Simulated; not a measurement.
# Current across vacuum gaps: Li(110) / 3.5 Å vacuum / Li(110) and others, part 2 of 2

The current across several gaps between the same faces, first Li(110) / 3.5 Å vacuum / Li(110).

unnamed code; plane-wave DFT, r2SCAN, PAW files; density and current solved under bias between two reservoirs (Landauer), atoms on ideal sites.

So far, I/V at the lowest positive bias, per cell (G₀): step 2 (gap of 3.5 Å) 0.639.

## 3. Gap of 4.5 Å, plane to plane

The gap changes to 4.5 Å.

The cell differs from the one that the last finished run ended in (c 62.175 → 63.175 Å).

input.yaml reads:

```yaml
crystal:
  lattice:
    - [1.755, -2.481944802, 0.0]
    - [1.755, 2.481944802, 0.0]
    - [0.0, 0.0, 63.1750064354]
  atoms:
    - { symbol: Li, position: [0.0, 0.0, 0.1108033128] }
    - { symbol: Li, position: [0.5, 0.5, 0.150090128] }
    - { symbol: Li, position: [0.0, 0.0, 0.1893769432] }
    - { symbol: Li, position: [0.5, 0.5, 0.2286637584] }
    - { symbol: Li, position: [0.0, 0.0, 0.2679505735] }
    - { symbol: Li, position: [0.5, 0.5, 0.3072373887] }
    - { symbol: Li, position: [0.0, 0.0, 0.3465242039] }
    - { symbol: Li, position: [0.5, 0.5, 0.3858110191] }
    - { symbol: Li, position: [0.0, 0.0, 0.4250978343] }
    - { symbol: Li, position: [0.5, 0.5, 0.4643846495] }
    - { symbol: Li, position: [0.5, 0.5, 0.5356153505] }
    - { symbol: Li, position: [0.0, 0.0, 0.5749021657] }
    - { symbol: Li, position: [0.5, 0.5, 0.6141889809] }
    - { symbol: Li, position: [0.0, 0.0, 0.6534757961] }
    - { symbol: Li, position: [0.5, 0.5, 0.6927626113] }
    - { symbol: Li, position: [0.0, 0.0, 0.7320494265] }
    - { symbol: Li, position: [0.5, 0.5, 0.7713362416] }
    - { symbol: Li, position: [0.0, 0.0, 0.8106230568] }
    - { symbol: Li, position: [0.5, 0.5, 0.849909872] }
    - { symbol: Li, position: [0.0, 0.0, 0.8891966872] }
kpoints:
  mp_grid: { grid: [7, 7, 1] }
hamiltonian:
  xc: r2scan
scf:
  occupations: { method: fermi_dirac, width: 0.1 }
  max_iter: 80
output:
  current_voltage:
    leads: [[4, 6], [14, 16]]
    bias: [0.25, 0.5, 1.0]
    kmesh: [14, 14]
    de: 0.036
    electrode_ends: [9, 10]
  write_potential: true
  write_density: true
  volumetric_format: npy
```

Started as:

```
$ dft run input.yaml --threads 8 --pin off --max-ram 14336MiB --backend cpu --events-out ev --progress --plain --runs-dir out
```

The program printed:

```text
[...]
Crystal: 20 atoms, lattice volume = 550.357 Å³
Basis set: ecut = 500 eV, 14097 PW (Γ), exchange–correlation on 96×96×1920 points (64 copies of the dense FFT grid, shifted against one another)
Bands: 50, of which v1, the nominal top of the filled ones, is band 30 counted from 1 (29 counted from 0)
Symmetry: 8 space group operations
[...]
k-points: 16 of 49
[...]
--- Current–voltage curve ---
[...]
electrodes : end at 29.34 and 33.84 Å
  density    : 87 bands, filled at a thermal energy of 1.000e-1 eV; current at 300 K
[...]
+0.25     6.7651e-6           6.7413e-6            6.7653e-6      5.0351e-11     +0.177           3.03e-3           21.4   7
      +0.5     1.3255e-5           1.3276e-5            1.3255e-5      4.5121e-10     +0.357           5.89e-3           31.1   7
[...]
At 0 V the conductance is 2.7215e-5 S, 3.1240e14 S/m².
[key lines of the parts left out:]
SCF converged after 7 iterations
Free energy (F): -4101.940301 eV
Fermi energy:    0.070884 eV
```

Run time: 2.2 min. Hardware: 8 threads of AMD EPYC 9R45, shared host; peak memory 3.7 GiB.

Numbers from this step:

| Quantity | Value |
| --- | --- |
| free energy | -4101.9403 eV |
| energy at zero smearing | -4101.7932 eV |
| Fermi energy | 0.07088 eV |
| conductance at 0 V | 3.12e14 S/m² |
| conductance at 0 V per cell | 0.3512 G₀ |
| current at 0.25 V | 6.77e-6 A |
| voltage drop at 0.25 V | 0.1765 V |
| current at 0.5 V | 1.33e-5 A |
| voltage drop at 0.5 V | 0.3572 V |
| current at 1 V | 2.43e-5 A |
| voltage drop at 1 V | 0.7259 V |
| I/V at the lowest positive bias, per cell | 0.3493 G₀ |

Cell area 8.712 Å². Table of current through one cell, I by bias:

```
bias (V)  current through one cell, I (μA)
   0.000                                 0
   0.250                              6.77
   0.500                              13.3
   1.000                              24.3
```

I/V at 0.25 V is 0.3493 G0 per cell, against 0.6386 at 3.5 Å.

## 4. Gap of 5.5 Å, plane to plane

The electrodes are moved to 5.5 Å; the physical settings stay.

The cell differs from the one that the last finished run ended in (c 63.175 → 64.175 Å).

input.yaml, the sections that differ from step 3:

```yaml
crystal:
  lattice:
    - [1.755, -2.481944802, 0.0]
    - [1.755, 2.481944802, 0.0]
    - [0.0, 0.0, 64.1750064354]
  atoms:
    - { symbol: Li, position: [0.0, 0.0, 0.1090767323] }
    - { symbol: Li, position: [0.5, 0.5, 0.147751365] }
    - { symbol: Li, position: [0.0, 0.0, 0.1864259977] }
    - { symbol: Li, position: [0.5, 0.5, 0.2251006304] }
    - { symbol: Li, position: [0.0, 0.0, 0.2637752631] }
    - { symbol: Li, position: [0.5, 0.5, 0.3024498958] }
    - { symbol: Li, position: [0.0, 0.0, 0.3411245285] }
    - { symbol: Li, position: [0.5, 0.5, 0.3797991612] }
    - { symbol: Li, position: [0.0, 0.0, 0.4184737939] }
    - { symbol: Li, position: [0.5, 0.5, 0.4571484266] }
    - { symbol: Li, position: [0.5, 0.5, 0.5428515734] }
    - { symbol: Li, position: [0.0, 0.0, 0.5815262061] }
    - { symbol: Li, position: [0.5, 0.5, 0.6202008388] }
    - { symbol: Li, position: [0.0, 0.0, 0.6588754715] }
    - { symbol: Li, position: [0.5, 0.5, 0.6975501042] }
    - { symbol: Li, position: [0.0, 0.0, 0.7362247369] }
    - { symbol: Li, position: [0.5, 0.5, 0.7748993696] }
    - { symbol: Li, position: [0.0, 0.0, 0.8135740023] }
    - { symbol: Li, position: [0.5, 0.5, 0.852248635] }
    - { symbol: Li, position: [0.0, 0.0, 0.8909232677] }
# kpoints, hamiltonian, scf, output: as in step 3
```

The program printed:

```text
[...]
Crystal: 20 atoms, lattice volume = 559.069 Å³
Basis set: ecut = 500 eV, 14289 PW (Γ), exchange–correlation on 96×96×1920 points (64 copies of the dense FFT grid, shifted against one another)
Bands: 50, of which v1, the nominal top of the filled ones, is band 30 counted from 1 (29 counted from 0)
Symmetry: 8 space group operations
[...]
k-points: 16 of 49
[...]
k-point 15: bands = [... 26 lower, 0.4937, 0.5046, 0.9364, 0.9537, 1.4723, 1.4987, 2.1024, 2.1429, ... 16 higher]
--- Current–voltage curve ---
[...]
electrodes : end at 29.34 and 34.84 Å
  density    : 88 bands, filled at a thermal energy of 1.000e-1 eV; current at 300 K
[...]
+1     9.5697e-6           9.5536e-6            9.5703e-6      1.1605e-10     +0.889           8.70e-3           46.2   9
  At 0 V the conductance is 1.2811e-5 S, 1.4706e14 S/m².
[key lines of the parts left out:]
SCF converged after 7 iterations
Free energy (F): -4101.843894 eV
Fermi energy:    0.027602 eV
```

The job ended after 2.3 min (8 threads; peak memory 3.7 GiB).

Numbers from this step:

```
free energy                               : -4101.8439 eV
energy at zero smearing                   : -4101.6947 eV
Fermi energy                              : 0.02760 eV
conductance at 0 V                        : 1.47e14 S/m²
conductance at 0 V per cell               : 0.1653 G₀
current at 0.25 V                         : 3.19e-6 A
voltage drop at 0.25 V                    : 0.2160 V
current at 0.5 V                          : 6.12e-6 A
voltage drop at 0.5 V                     : 0.4341 V
current at 1 V                            : 9.57e-6 A
voltage drop at 1 V                       : 0.8886 V
I/V at the lowest positive bias, per cell : 0.1647 G₀
```

Cell area 8.712 Å². Table of current through one cell, I by bias:

```
bias (V)  current through one cell, I (μA)
   0.000                                 0
   0.250                              3.19
   0.500                              6.12
   1.000                              9.57
```

I/V at 0.25 V is 0.1647 G0 per cell, against 0.3493 at 4.5 Å.

## 5. The sweep at 6.5 Å, gap 6.5 A, plane to plane

The gap changes to 6.5 Å.

The cell differs from the one that the last finished run ended in (c 64.175 → 65.175 Å).

input.yaml, the sections that differ from step 4:

```yaml
crystal:
  lattice:
    - [1.755, -2.481944802, 0.0]
    - [1.755, 2.481944802, 0.0]
    - [0.0, 0.0, 65.1750064354]
  atoms:
    - { symbol: Li, position: [0.0, 0.0, 0.1074031348] }
    - { symbol: Li, position: [0.5, 0.5, 0.1454843708] }
    - { symbol: Li, position: [0.0, 0.0, 0.1835656068] }
    - { symbol: Li, position: [0.5, 0.5, 0.2216468428] }
    - { symbol: Li, position: [0.0, 0.0, 0.2597280788] }
    - { symbol: Li, position: [0.5, 0.5, 0.2978093148] }
    - { symbol: Li, position: [0.0, 0.0, 0.3358905508] }
    - { symbol: Li, position: [0.5, 0.5, 0.3739717868] }
    - { symbol: Li, position: [0.0, 0.0, 0.4120530228] }
    - { symbol: Li, position: [0.5, 0.5, 0.4501342589] }
    - { symbol: Li, position: [0.5, 0.5, 0.5498657411] }
    - { symbol: Li, position: [0.0, 0.0, 0.5879469772] }
    - { symbol: Li, position: [0.5, 0.5, 0.6260282132] }
    - { symbol: Li, position: [0.0, 0.0, 0.6641094492] }
    - { symbol: Li, position: [0.5, 0.5, 0.7021906852] }
    - { symbol: Li, position: [0.0, 0.0, 0.7402719212] }
    - { symbol: Li, position: [0.5, 0.5, 0.7783531572] }
    - { symbol: Li, position: [0.0, 0.0, 0.8164343932] }
    - { symbol: Li, position: [0.5, 0.5, 0.8545156292] }
    - { symbol: Li, position: [0.0, 0.0, 0.8925968652] }
# kpoints, hamiltonian, scf, output: as in step 4
```

The program printed:

```text
[...]
Crystal: 20 atoms, lattice volume = 567.780 Å³
Basis set: ecut = 500 eV, 14499 PW (Γ), exchange–correlation on 96×96×1920 points (64 copies of the dense FFT grid, shifted against one another)
Bands: 50, of which v1, the nominal top of the filled ones, is band 30 counted from 1 (29 counted from 0)
Symmetry: 8 space group operations
[...]
k-points: 16 of 49
[...]
k-point 2: bands = [... 26 lower, -1.9482, -1.9437, -1.5543, -1.5465, -1.0776, -1.0642, -0.5140, -0.4907, ... 16 higher]
  k-point 15: bands = [... 26 lower, 0.4495, 0.4529, 0.8943, 0.8999, 1.4329, 1.4420, 2.0671, 2.0822, ... 16 higher]
--- Current–voltage curve ---
[...]
electrodes : end at 29.34 and 35.84 Å
  density    : 88 bands, filled at a thermal energy of 1.000e-1 eV; current at 300 K
[...]
At 0 V the conductance is 5.0259e-6 S, 5.7692e13 S/m².
[key lines of the parts left out:]
SCF converged after 7 iterations
Free energy (F): -4101.806563 eV
Fermi energy:    -0.018352 eV
```

Elapsed: 2.3 min, on 8 threads; peak memory 3.8 GiB.

Numbers from this step:

```
free energy                               : -4101.8066 eV
energy at zero smearing                   : -4101.6564 eV
Fermi energy                              : -0.01835 eV
conductance at 0 V                        : 5.77e13 S/m²
conductance at 0 V per cell               : 0.06487 G₀
current at 0.25 V                         : 1.27e-6 A
voltage drop at 0.25 V                    : 0.2351 V
current at 0.5 V                          : 2.41e-6 A
voltage drop at 0.5 V                     : 0.4690 V
current at 1 V                            : 2.94e-6 A
voltage drop at 1 V                       : 0.9429 V
I/V at the lowest positive bias, per cell : 0.06578 G₀
```

Cell area 8.712 Å². Table of current through one cell, I by bias:

```
bias (V)  current through one cell, I (μA)
   0.000                                 0
   0.250                              1.27
   0.500                              2.41
   1.000                              2.94
```

I/V at 0.25 V is 0.06578 G0 per cell, against 0.1647 at 5.5 Å.

By hand for the two widest gaps: β = ln(0.165/0.0658) / (6.5 − 5.5) Å = 0.918 Å⁻¹, and ħ²β²/8m = 0.9525 eV Å² × β² = 0.802 eV.

## 6. The ladder

Times are for 8 threads of AMD EPYC 9R45, shared host. The runs compared:

```
no.  gap (A, plane to plane)  I/V at the lowest positive bias, per cell (G₀)  current at 0.25 V (A)  current at 0.5 V (A)     time  memory (GiB)
  1                      3.5                                          0.6386                1.24e-5               2.44e-5  2.2 min           3.8
  2                      4.5                                          0.3493                6.77e-6               1.33e-5  2.2 min           3.7
  3                      5.5                                          0.1647                3.19e-6               6.12e-6  2.3 min           3.7
  4                      6.5                                         0.06578                1.27e-6               2.41e-6  2.3 min           3.8
```

The runs together. Table of transmission per spin at 0 V, zone mean by energy, zero at the Fermi level:

```
energy (eV)    3.5    4.5    5.5     6.5
     -0.288  0.574  0.307  0.119  0.0348
     -0.252  0.585  0.313  0.124  0.0375
     -0.216  0.595  0.320  0.130  0.0405
     -0.180  0.606  0.326  0.136  0.0438
     -0.144  0.596  0.327  0.141  0.0472
     -0.108  0.619  0.337  0.148  0.0512
     -0.072  0.627  0.343  0.154  0.0553
     -0.036  0.644  0.348  0.160  0.0598
      0.000  0.636  0.349  0.165  0.0646
      0.036  0.658  0.358  0.171  0.0698
      0.072  0.669  0.362  0.177  0.0752
      0.108  0.667  0.366  0.182  0.0809
      0.144  0.674  0.372  0.188  0.0868
      0.180  0.678  0.376  0.192  0.0927
      0.216  0.682  0.381  0.196  0.0983
      0.252  0.682  0.382  0.199   0.103
      0.288  0.678  0.381  0.200   0.106
```

## 7. Results

| Item | Value |
| --- | --- |
| I/V at 0.25 V, gap 3.5 Å | 0.6386 G0 per cell |
| I/V at 0.25 V, gap 4.5 Å | 0.3493 G0 per cell |
| I/V at 0.25 V, gap 5.5 Å | 0.1647 G0 per cell |
| I/V at 0.25 V, gap 6.5 Å | 0.06578 G0 per cell |
| decay constant β over all gaps | 0.757 Å⁻¹ |
| decay constant β between the two widest gaps | 0.918 Å⁻¹ |
| apparent barrier ħ²β²/8m from the widest gaps | 0.802 eV |

**Reading.** Between the two widest gaps the current (at 0.25 V) falls by a factor of 2.5 per ångström (β = 0.92 Å⁻¹), an apparent barrier of 0.80 eV. The gaps are counted from plane to plane of nuclei. Over all gaps β is 0.76 Å⁻¹, lower, since the current saturates towards contact (0.64 G0 per cell at 3.5 Å). An apparent barrier under the work function is expected while the two surface potentials overlap. At 1 V the share of the bias that falls between the cuts in the two leads rises from 40 % at 3.5 Å to 94.3 % at 6.5 Å. On every other k-point the current at 6.5 Å differs by up to 4.4 % (at 0.5 V), a sign, though no proof, that the mesh serves.

[Logs are printed without paths, hosts, clocks, repeated set-up lines and the standing remarks that a program may print on its own settings, such as how far it seeks lower states.]

[Hosts, paths, dates, database ids (printed as entryN), source tags and the programs' standing remarks are cut or masked in the printed files.]
